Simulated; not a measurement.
# Ti-Zn stack of (111) layers: lattice stability ahead of a resistivity run

The plan: relax Ti-Zn stack of (111) layers, check its phonons, and, if the lattice is stable, compute its Eliashberg function and ρ(T).

Calculated with an electronic-structure code; DFT LDA, scalar-relativistic, plane waves, PAW; PAW set soft_1.

## 1. The structure

The cell holds 2 atoms: 1 Ti and 1 Zn. Cell: a = 2.776 Å, b = 2.776 Å, c = 13.267 Å, α = 90.0°, β = 90.0°, γ = 120.0°. Vacuum lies along c.

As a file:

```cif
data_structure
_symmetry_space_group_name_H-M 'P 1'
_symmetry_Int_Tables_number 1
_cell_length_a 2.7760
_cell_length_b 2.7760
_cell_length_c 13.2666
_cell_angle_alpha 90.000
_cell_angle_beta 90.000
_cell_angle_gamma 120.000
_cell_volume 88.54
loop_
_atom_site_label
_atom_site_type_symbol
_atom_site_fract_x
_atom_site_fract_y
_atom_site_fract_z
_atom_site_occupancy
Ti1 Ti 0.00000 0.00000 0.41458 1
Zn2 Zn 0.33333 0.66667 0.58542 1
```

## 2. Relaxation

Lattice constant and positions set the bands and the force constants, so the cell is relaxed first.

File input.yaml:

```yaml
crystal:
  lattice:
    - [2.77596, 0.0, 0.0]
    - [-1.38798, 2.40405, 0.0]
    - [0.0, 0.0, 13.26656]
  atoms:
    - { symbol: Ti, position: [0.0, 0.0, 0.4145762] }
    - { symbol: Zn, position: [0.33333333, 0.66666667, 0.5854238] }
  periodic: [true, true, false]
kpoints:
  mp_grid: { grid: [12, 12, 1] }
hamiltonian:
  xc: lda
  pseudopotentials: { kind: paw, paw: { folder: soft_1 }, xc_functional: pbe }
scf:
  occupations: { method: gaussian, width: 0.1 }
output:
  forces: true
  stress: true
  eigenvalues: true
relax:
  adjacent_minimum: "off"
  f_tol: 0.005
  max_steps: 80
  cell: { stress_2d_tol: 0.02 }
```

Command:

```sh
$ dft run input.yaml --threads 4 --pin off --max-ram 12288MiB --backend cpu --events-out ev --progress --plain --runs-dir out
```

Numbers of over 12 decimals in the logs are rounded to 6 here.

The program printed:

```text
Warning: crystal.periodic: the lattice vector that does not repeat stood 0.000° off the slab's normal, 13.267 Å along it as the deck builds it. The run solves the slab on a vector along the normal, 28.333 Å long, with every atom where it was (on the deck's vector they left 11.00 Å outside them, and the widest stretch free of ions among them is 2.27 Å). A fractional position that the run reports is one of the run's ce [...]
crystal.periodic: the lattice vector that does not repeat stood 0.000° off the slab's normal, 13.267 Å along it as the deck builds it. The run solves the slab on a vector along the normal, 28.333 Å long, with every atom where it was (on the deck's vector they left 11.00 Å outside them, and the widest stretch free of ions among them is 2.27 Å). A fractional position that the run reports is one of the run's cell, which [...]
Engine: dft, aarch64-unknown-linux-gnu
Pseudopotentials: kind: paw
Pseudopotential: Ti, paw, valence charge 12, recommended cutoff 420 eV (normal), soft_1/Ti.paw
Pseudopotential: Zn, paw, valence charge 12, recommended cutoff 420 eV (normal), soft_1/Zn.paw
Functional definition: SPW92
  exchange = slater_x
  correlation = pw_c
Crystal: 2 atoms, lattice volume = 189.082 Å³
Basis set: ecut = 420 eV, 3707 PW (Γ)
Bands: 16, of which v1, the nominal top of the filled ones, is band 12 counted from 1 (11 counted from 0)
Symmetry: 6 space group operations
Space group: P3m1 (ITA 156), of the structure as read, at distance tolerance 5.7e-5 Å
k-points: 19 of 144 (time reversal used)
Non-local potential: Ti, projectors of the file, l = 0: 3, l = 1: 2, l = 2: 3, l = 3: 1
Non-local potential: Zn, projectors of the file, l = 0: 2, l = 1: 2, l = 2: 3, l = 3: 1
PAW form: soft (Blöchl's): semilocal exchange-correlation on the pseudo side does not see the compensation charge
PAW frozen core: Ti, regenerated for the run's functional, and the local potential with it (the file was generated under x = pbe(κ = 0.804, μ = 0.219515), c = pbe(β = 0.066725))
PAW frozen core: Zn, regenerated for the run's functional, and the local potential with it (the file was generated under x = pbe(κ = 0.804, μ = 0.219515), c = pbe(β = 0.066725))
PAW one-centre angular grid: Ti, 590 points (default); XC on 64 Gauss nodes
PAW one-centre angular grid: Zn, 590 points (default); XC on 64 Gauss nodes
Initial density: superposition of atomic densities (neutral atoms: chi_scale 0, normalization atom)
Initial wavefunctions: pseudopotential atomic-orbital guess
Functional: x = slater, c = lda
SCF iter   1: F=—  HF=-5697.035509 eV  |F-HF|=—  |Δ(HF+E_count)|=         —  Δρ=4.39e-2  dr2=2.38e1  ethr=3.10e-3  ⟨swp⟩=13.6  Hψ=3004  notcnv=0
preconditioner: auto → LDOS  [metal: Δε(μ)=0.026 eV  Ē_g=5.257 eV  σ=0.100 eV  W_gap=0.14  n_scr=16 (ndim 8)  ℏωp=10.8 eV  f_vac=0.750  D(μ)=4.19/eV (n_scr^D=18)  β→1.0]
SCF iter   2: F=—  HF=-5695.757246 eV  |F-HF|=—  |Δ(HF+E_count)|=    1.28e0  Δρ=4.01e-2  dr2=3.94e0  ethr=3.10e-3  ⟨swp⟩=4.1  Hψ=1017  notcnv=0
SCF iter   3: F=—  HF=-5695.143821 eV  |F-HF|=—  |Δ(HF+E_count)|=   6.13e-1  Δρ=1.49e-2  dr2=1.05e0  ethr=3.10e-3  ⟨swp⟩=3.4  Hψ=959  notcnv=0
SCF iter   4: F=—  HF=-5694.990838 eV  |F-HF|=—  |Δ(HF+E_count)|=   1.53e-1  Δρ=5.48e-3  dr2=6.03e-2  ethr=3.10e-3  ⟨swp⟩=2.1  Hψ=690  notcnv=0
SCF iter   5: F=—  HF=-5694.987762 eV  |F-HF|=—  |Δ(HF+E_count)|=   3.08e-3  Δρ=3.75e-3  dr2=2.24e-2  ethr=2.51e-4  ⟨swp⟩=2.9  Hψ=884  notcnv=0
SCF iter   6: F=—  HF=-5694.983306 eV  |F-HF|=—  |Δ(HF+E_count)|=   4.46e-3  Δρ=9.38e-4  dr2=3.08e-3  ethr=9.33e-5  ⟨swp⟩=2.8  Hψ=515  notcnv=0
SCF iter   7: F=—  HF=-5694.983865 eV  |F-HF|=—  |Δ(HF+E_count)|=   5.59e-4  Δρ=2.82e-4  dr2=3.16e-4  ethr=1.28e-5  ⟨swp⟩=2.3  Hψ=617  notcnv=0
SCF iter   8: F=—  HF=-5694.983951 eV  |F-HF|=—  |Δ(HF+E_count)|=   8.60e-5  Δρ=1.39e-4  dr2=5.01e-5  ethr=1.32e-6  ⟨swp⟩=2.8  Hψ=586  notcnv=0
SCF iter   9: F=—  HF=-5694.983990 eV  |F-HF|=—  |Δ(HF+E_count)|=   3.90e-5  Δρ=3.64e-5  dr2=7.45e-6  ethr=2.09e-7  ⟨swp⟩=3.1  Hψ=640  notcnv=0
SCF iter  10: F=—  HF=-5694.983992 eV  |F-HF|=—  |Δ(HF+E_count)|=   2.47e-6  Δρ=1.50e-5  dr2=5.81e-7  ethr=3.11e-8  ⟨swp⟩=2.7  Hψ=520  notcnv=0
SCF iter  11: F=-5694.983994 eV  HF=-5694.983994 eV  |F-HF|=6.58e-8  |Δ(HF+E_count)|=   1.12e-6  Δρ=3.68e-6  dr2=5.13e-8  ethr=4.17e-10  ⟨swp⟩=10.9  Hψ=2169  notcnv=0
SCF 1 converged in 11 iterations: F = -5694.983994 eV  dr2 = 5.13e-8
  greatest PAW one-centre occupation: 0.998 electrons in one spin orbital (limit 2), on the Ti atom at site 0 (counted from 0), in its partial waves of l = 0
relax step   1: F+E_penalty+E_count = -5694.98399360 eV  Δ(F+E_penalty+E_count) = +0.000e0 eV  max|allowed force component| = 1.780e-1 eV/Å  Δτ_max = 0.0000 Å  P = -6.434 N/m  Ω = 189.082 Å³  fix = [c, alpha, beta]  reactions: c -0.000 N/m  (11 SCF iters, dr2 threshold 1.00e-7 eV, accepted)
Crystal: 2 atoms, lattice volume = 174.779 Å³
Basis set: ecut = 420 eV, 3461 PW (Γ)
Initial density: handed on by an earlier stage of this run
Initial wavefunctions: those handed on with the density
iter 1 solved again at ethr=1.59e-3 eV; its pass at ethr=3.10e-3 eV (dr2=3.82e-1 eV) is discarded
SCF iter   1: F=—  HF=-5695.169335 eV  |F-HF|=—  |Δ(HF+E_count)|=         —  Δρ=6.63e-3  dr2=3.86e-1  ethr=1.59e-3  ⟨swp⟩=1.3  Hψ=2809  notcnv=0
preconditioner: auto → LDOS  [metal: Δε(μ)=0.107 eV  Ē_g=6.990 eV  σ=0.100 eV  W_gap=0.47  n_scr=16 (ndim 8)  ℏωp=11.2 eV  f_vac=0.755  D(μ)=3.27/eV (n_scr^D=16)  β→1.0]
SCF iter   2: F=—  HF=-5695.163885 eV  |F-HF|=—  |Δ(HF+E_count)|=   5.45e-3  Δρ=7.91e-3  dr2=7.30e-2  ethr=1.59e-3  ⟨swp⟩=2.6  Hψ=564  notcnv=0
SCF iter   3: F=—  HF=-5695.142471 eV  |F-HF|=—  |Δ(HF+E_count)|=   2.14e-2  Δρ=1.58e-3  dr2=7.35e-3  ethr=3.04e-4  ⟨swp⟩=2.9  Hψ=815  notcnv=0
SCF iter   4: F=—  HF=-5695.142226 eV  |F-HF|=—  |Δ(HF+E_count)|=   2.45e-4  Δρ=5.02e-4  dr2=6.79e-4  ethr=3.06e-5  ⟨swp⟩=2.5  Hψ=471  notcnv=0
SCF iter   5: F=—  HF=-5695.142368 eV  |F-HF|=—  |Δ(HF+E_count)|=   1.41e-4  Δρ=2.30e-4  dr2=2.31e-4  ethr=2.83e-6  ⟨swp⟩=2.9  Hψ=619  notcnv=0
SCF iter   6: F=—  HF=-5695.142385 eV  |F-HF|=—  |Δ(HF+E_count)|=   1.77e-5  Δρ=8.54e-5  dr2=8.92e-5  ethr=9.62e-7  ⟨swp⟩=3.1  Hψ=538  notcnv=0
SCF iter   7: F=—  HF=-5695.142432 eV  |F-HF|=—  |Δ(HF+E_count)|=   4.64e-5  Δρ=6.38e-5  dr2=1.60e-5  ethr=3.72e-7  ⟨swp⟩=3.1  Hψ=528  notcnv=0
SCF iter   8: F=—  HF=-5695.142430 eV  |F-HF|=—  |Δ(HF+E_count)|=   1.60e-6  Δρ=3.21e-5  dr2=1.69e-6  ethr=6.69e-8  ⟨swp⟩=3.1  Hψ=493  notcnv=0
[...]
SCF iter   7: F=—  HF=-5695.188074 eV  |F-HF|=—  |Δ(HF+E_count)|=   6.86e-5  Δρ=1.07e-4  dr2=3.63e-4  ethr=7.38e-6  ⟨swp⟩=1.7  Hψ=369  notcnv=0  defer=1
SCF iter   8: F=—  HF=-5695.188085 eV  |F-HF|=—  |Δ(HF+E_count)|=   1.16e-5  Δρ=6.52e-5  dr2=1.20e-5  ethr=1.51e-6  ⟨swp⟩=2.1  Hψ=409  notcnv=0  defer=1
SCF iter   9: F=—  HF=-5695.188129 eV  |F-HF|=—  |Δ(HF+E_count)|=   4.33e-5  Δρ=4.24e-5  dr2=3.78e-6  ethr=5.00e-8  ⟨swp⟩=3.1  Hψ=601  notcnv=0  defer=1
SCF iter  10: F=—  HF=-5695.188129 eV  |F-HF|=—  |Δ(HF+E_count)|=   1.38e-7  Δρ=1.49e-5  dr2=5.65e-7  ethr=1.58e-8  ⟨swp⟩=3.4  Hψ=634  notcnv=0  defer=1
SCF iter  11: F=-5695.188129 eV  HF=-5695.188129 eV  |F-HF|=9.69e-8  |Δ(HF+E_count)|=   8.45e-8  Δρ=8.25e-6  dr2=1.50e-7  ethr=8.33e-10  ⟨swp⟩=11.6  Hψ=2135  notcnv=0
SCF 3 converged in 11 iterations: F = -5695.188129 eV  dr2 = 1.50e-7
relax step   3: F+E_penalty+E_count = -5695.18812860 eV  Δ(F+E_penalty+E_count) = -4.570e-2 eV  max|allowed force component| = 2.491e-1 eV/Å  Δτ_max = 0.0455 Å  P = +2.866 N/m  Ω = 157.232 Å³  energy of the carried Pulay correction = +1.299e-3 eV  fix = [c, alpha, beta]  reactions: c +0.000 N/m  (11 SCF iters, dr2 threshold 2.00e-7 eV, accepted)
[...]
relax step   4: F+E_penalty+E_count = -5695.20652897 eV  Δ(F+E_penalty+E_count) = -1.840e-2 eV  max|allowed force component| = 6.859e-2 eV/Å  Δτ_max = 0.0071 Å  P = -0.288 N/m  Ω = 163.319 Å³  energy of the carried Pulay correction = +1.032e-3 eV  fix = [c, alpha, beta]  reactions: c -0.000 N/m  (11 SCF iters, dr2 threshold 2.00e-7 eV, accepted)
[...]
relax step   5: F+E_penalty+E_count = -5695.20795083 eV  Δ(F+E_penalty+E_count) = -1.422e-3 eV  max|allowed force component| = 1.856e-2 eV/Å  Δτ_max = 0.0115 Å  P = -0.046 N/m  Ω = 162.292 Å³  energy of the carried Pulay correction = +1.077e-3 eV  fix = [c, alpha, beta]  reactions: c -0.000 N/m  (9 SCF iters, dr2 threshold 2.00e-7 eV, accepted)
[...]
relax step   6: F+E_penalty+E_count = -5695.20805006 eV  Δ(F+E_penalty+E_count) = -9.922e-5 eV  max|allowed force component| = 3.372e-4 eV/Å  Δτ_max = 0.0040 Å  P = -0.006 N/m  Ω = 162.043 Å³  energy of the carried Pulay correction = +1.087e-3 eV  fix = [c, alpha, beta]  reactions: c -0.000 N/m  (9 SCF iters, dr2 threshold 2.15e-8 eV, accepted)
Initial wavefunctions: pseudopotential atomic-orbital guess (no wavefunctions were taken with the density)
iter 1 solved again at ethr=1.52e-5 eV; its pass at ethr=3.10e-3 eV (dr2=3.65e-3 eV) is discarded
SCF iter   1: F=—  HF=-5695.206846 eV  |F-HF|=—  |Δ(HF+E_count)|=         —  Δρ=1.00e-4  dr2=4.25e-6  ethr=1.52e-5  ⟨swp⟩=4.2  Hψ=3929  notcnv=0
eigensolver tolerance schedule: the retry pair's looser diagonalisation over-reported the residual by 856.38 of it (diagonalisation noise at an unbounded share of the residual, at the tolerance the schedule requests for it); recorded, not acted on — ethr = c·dr2/N_el stays at c = 1.0e-1
preconditioner: auto → LDOS  [metal: Δε(μ)=0.059 eV  Ē_g=7.570 eV  σ=0.100 eV  W_gap=0.32  n_scr=16 (ndim 8)  ℏωp=11.7 eV  f_vac=0.755  D(μ)=1.96/eV (n_scr^D=12)  β→1.0]
SCF iter   2: F=—  HF=-5695.206850 eV  |F-HF|=—  |Δ(HF+E_count)|=   4.47e-6  Δρ=1.46e-4  dr2=4.83e-5  ethr=1.77e-8  ⟨swp⟩=4.9  Hψ=981  notcnv=0
SCF iter   3: F=—  HF=-5695.206853 eV  |F-HF|=—  |Δ(HF+E_count)|=   2.63e-6  Δρ=1.43e-4  dr2=2.01e-5  ethr=1.77e-8  ⟨swp⟩=3.4  Hψ=570  notcnv=0
SCF iter   4: F=—  HF=-5695.206847 eV  |F-HF|=—  |Δ(HF+E_count)|=   5.50e-6  Δρ=3.12e-5  dr2=2.22e-6  ethr=1.77e-8  ⟨swp⟩=2.8  Hψ=532  notcnv=0
SCF iter   5: F=—  HF=-5695.206848 eV  |F-HF|=—  |Δ(HF+E_count)|=   9.09e-7  Δρ=1.00e-5  dr2=8.43e-8  ethr=9.26e-9  ⟨swp⟩=2.3  Hψ=445  notcnv=0
SCF iter   6: F=—  HF=-5695.206848 eV  |F-HF|=—  |Δ(HF+E_count)|=   1.92e-8  Δρ=9.16e-7  dr2=3.08e-9  ethr=3.51e-10  ⟨swp⟩=2.9  Hψ=566  notcnv=0
SCF iter   7: F=—  HF=-5695.206848 eV  |F-HF|=—  |Δ(HF+E_count)|=  9.37e-10  Δρ=2.28e-7  dr2=2.67e-10  ethr=1.29e-11  ⟨swp⟩=3.1  Hψ=625  notcnv=0
SCF iter   8: F=—  HF=-5695.206848 eV  |F-HF|=—  |Δ(HF+E_count)|=  4.60e-10  Δρ=1.60e-7  dr2=3.48e-11  ethr=1.11e-12  ⟨swp⟩=3.8  Hψ=705  notcnv=0
SCF iter   9: F=—  HF=-5695.206848 eV  |F-HF|=—  |Δ(HF+E_count)|=  4.18e-11  Δρ=6.33e-8  dr2=5.72e-12  ethr=1.00e-12  ⟨swp⟩=1.3  Hψ=331  notcnv=0
SCF iter  10: F=-5695.206848 eV  HF=-5695.206848 eV  |F-HF|=6.64e-11  |Δ(HF+E_count)|=  1.82e-12  Δρ=3.12e-8  dr2=1.97e-12  ethr=1.00e-12  ⟨swp⟩=11.4  Hψ=2254  notcnv=0
SCF 7 converged in 10 iterations: F = -5695.206848 eV  dr2 = 1.97e-12
relax step   7: F+E_penalty+E_count = -5695.20684842 eV  Δ(F+E_penalty+E_count) = +1.202e-3 eV  max|allowed force component| = 5.770e-4 eV/Å  Δτ_max = 0.0000 Å  P = -0.002 N/m  Ω = 162.043 Å³  fix = [c, alpha, beta]  reactions: c -0.000 N/m  stress off target by 1.97e-3 N/m on what of the cell is left free  SCF on the basis re-selected at this cell (its energy is not comparable with the rows above)  (10 SCF iters)
basis re-selected at this cell: Δ(F+E_penalty+E_count) = +1.202e-3 eV, ΔP = +0.004 N/m vs the last step (what re-selecting the basis moved, of the pressure what is left beyond the Pulay correction that the steps carried, after the strain that the cell walked since its last selection, with what the two solves' SCF thresholds leave and, on support functions, any second-order correction that the steps lacked; it is no measure of the basis error at this ecutwfc). The dense FFT grid was sized anew with the basis: this SCF ran on 18×18×192 points, the steps before it on 20×20×192, so part of this shift can come from that change (see relax.cell in the input reference). [rest of the remark cut]
SCF converged after 10 iterations
Free energy (F): -5695.206848 eV
Harris-Foulkes:  -5695.206848 eV  (|F-HF|=6.64e-11)
Internal energy: -5695.197069 eV  (E = F + TS)
E sigma→0 (E₀):  -5695.201959 eV
Entropy (-TS):   -0.009780 eV (-4.890 meV/atom)
Fermi energy:    -5.204512 eV
--- Per-component energies (eV) ---
  E_band       = -513.562924
  E_kinetic    = 435.177072
  E_local      = -53855.925766  (includes V_loc(G=0)·N_el)
  E_nonlocal   = 885.222402
  E_hartree    = 26408.046815
  E_xc         = -193.782085
  E_vxc        = -197.829960  (∫ρ·V_xc dr)
  E_paw        = -2818.364930  (= ΣΔE_a)
  E_vpaw       = -596.300237  (= ΣTr[D̂ρ^β])
  E_aug_tail   = -0.000323  (compensation charges beyond the density's cutoff)
  E_ewald      = 23442.546653
  E_core_change = 1.883094  (= ΣΔE_core)
  E_smearing   = -0.009780  (= −TS)
  E_closure    = 0.000000  (closes the sum)
  Σ components = -5695.206848   (vs F -5695.206848, Δ=0.00e0)
--- Forces (eV/Å), atoms counted from 1 ---
  atom   1  Ti     0.00000000    -0.00000000    -0.00063835
  atom   2  Zn    -0.00000000     0.00000000     0.00051563
  max |Σ_I F_I| component: 1.23e-4 eV/Å
--- 2D stress c σ (N/m, compression-positive) ---
       -0.001965      -0.000000      -0.000000
       -0.000000      -0.001965      -0.000000
       -0.000000      -0.000000      -0.000000
  P = ½ c Tr σ = -0.0020 N/m
--- Band table (eV; the first three rows and the last of 19) ---
  k-point 0: bands = [... 8 lower, -11.8752, -11.8752, -8.9680, -6.2563, -5.3425, -3.9132, -3.9132, -1.3724]
  k-point 1: bands = [... 8 lower, -11.9334, -11.8855, -8.6905, -6.0582, -5.2843, -4.1255, -3.6982, -1.5604]
  k-point 2: bands = [... 8 lower, -11.9305, -11.9137, -7.9385, -5.6139, -5.1542, -4.5354, -3.0836, -1.7163]
  k-point 18: bands = [... 8 lower, -12.0814, -5.6908, -5.3814, -4.8399, -4.8264, -3.7801, -1.5673, -1.1377]
--- Relaxed structure (6 steps of the walk, 6 accepted, 1 SCFs on fresh bases) ---
  F+E_penalty+E_count = -5695.20684842 eV   max|allowed force component| = 5.770e-4 eV/Å   (the final SCF, on the basis selected at the relaxed cell)
  cell:  # Å, volume = 162.0433 Å³
    - [2.569822, 0, 0]
    - [-1.284911, 2.225531, 0]
    - [0, 0, 28.333119872512]
  atoms:
    - { symbol: Ti, position: [-2.2355346629892557e-17, -9.251858607474681e-18, 0.192080] }
    - { symbol: Zn, position: [0.333333, 0.666667, 0.276155] }
```

Elapsed: 16 s, on 4 threads of Arm Neoverse V1, shared host; peak memory 0.47 GiB; 60 s of CPU time.

Relaxation path:

```
step  energy less that of the first step (eV)  largest force component (eV/Å)  volume (Å³)
   1                                   0.0000                          0.1780       189.08
   2                                  -0.1584                          0.2084       174.78
   3                                  -0.2041                          0.2491       157.23
   4                                  -0.2225                          0.0686       163.32
   5                                  -0.2240                          0.0186       162.29
   6                                  -0.2241                          0.0003       162.04
  7*                                  -0.2229                          0.0006       162.04
```

Relaxation steps marked * repeat the geometry before them on a plane-wave basis chosen anew for their cell, so energy and pressure can jump there.

Forces are held to the 6 operations that the run works with; a distortion that breaks them can't arise in this run.

```
cell as run  before  after  change
      a (Å)   2.776  2.570  -7.4 %
      b (Å)   2.776  2.570  -7.4 %
```

The atoms that moved most (Å, along periodic axes as changes of fractional coordinates times the final cell, across vacuum about the mean position):

| atom | dx | dy | dz | length |
| --- | --- | --- | --- | --- |
| Ti1 | 0.000 | 0.000 | -0.058 | 0.058 |
| Zn2 | 0.000 | 0.000 | 0.058 | 0.058 |

Final coordinates:

```cif
data_structure
_symmetry_space_group_name_H-M 'P 1'
_symmetry_Int_Tables_number 1
_cell_length_a 2.5698
_cell_length_b 2.5698
_cell_length_c 28.3331
_cell_angle_alpha 90.000
_cell_angle_beta 90.000
_cell_angle_gamma 120.000
_cell_volume 162.04
loop_
_atom_site_label
_atom_site_type_symbol
_atom_site_fract_x
_atom_site_fract_y
_atom_site_fract_z
_atom_site_occupancy
Ti1 Ti 0.00000 0.00000 0.19208 1
Zn2 Zn 0.33333 0.66667 0.27616 1
```

This step gave:

- metallic on mesh: yes
- gap on the k-mesh: 0 eV

The relaxation ends with a largest force component of 5.8e-4 eV/Å.

## 3. Relaxing tightly for phonons

Phonons are second derivatives about the minimum, so the remaining forces must be small: the thresholds are tightened.

input.yaml, the sections that differ from step 2:

```yaml
crystal:
  lattice:
    - [2.5698218999, 0.0, 0.0]
    - [-1.28491095, 2.2255310485, 0.0]
    - [0.0, 0.0, 28.3331198725]
  atoms:
    - { symbol: Ti, position: [0.0, 0.0, 0.1920797024] }
    - { symbol: Zn, position: [0.3333333333, 0.6666666667, 0.2761553547] }
  periodic: [true, true, false]
scf:
  occupations: { method: methfessel_paxton, width: 0.2 }
relax:
  adjacent_minimum: "off"
  f_tol: 0.001
  max_steps: 60
  cell: { stress_2d_tol: 0.002 }
# kpoints, hamiltonian, output: as in step 2
```

The program printed:

```text
[the first part of the log is left out]
  E_xc         = -193.801507
  E_vxc        = -197.855465  (∫ρ·V_xc dr)
  E_paw        = -2818.378317  (= ΣΔE_a)
  E_vpaw       = -596.321558  (= ΣTr[D̂ρ^β])
  E_aug_tail   = -0.000323  (compensation charges beyond the density's cutoff)
  E_ewald      = 23479.762772
  E_core_change = 1.883094  (= ΣΔE_core)
  E_smearing   = 0.003611  (= −TS)
  E_closure    = -0.000000  (closes the sum)
  Σ components = -5695.200858   (vs F -5695.200858, Δ=0.00e0)
--- Forces (eV/Å), atoms counted from 1 ---
[...]
-0.000377       0.000000      -0.000000
        0.000000      -0.000377       0.000000
       -0.000000       0.000000      -0.000000
  P = ½ c Tr σ = -0.0004 N/m
--- Band table (eV; the first three rows and the last of 19) ---
[...]
--- Relaxed structure (4 steps of the walk, 4 accepted, 1 SCFs on fresh bases) ---
[...]
cell:  # Å, volume = 161.7277 Å³
    - [2.567318, 2.883936491893915e-11, 0]
    - [-1.283659, 2.223363, 0]
    - [0, 0, 28.3331198725]
  atoms:
    - { symbol: Ti, position: [0, -2.7755575615627943e-17, 0.191988] }
    - { symbol: Zn, position: [0.333333, 0.666667, 0.276247] }
```

It took 11 s on 4 threads; peak memory 0.44 GiB.

Little changed from the start: no atom moved by 0.005 Å and no cell edge by 0.1 %.

[end of part 1 of 3]

[Logs are printed without paths, hosts, clocks, repeated set-up lines and the standing remarks that a program may print on its own settings, such as how far it seeks lower states.]

[Hosts, paths, dates, database ids (printed as entryN), source tags and the programs' standing remarks are cut or masked in the printed files.]
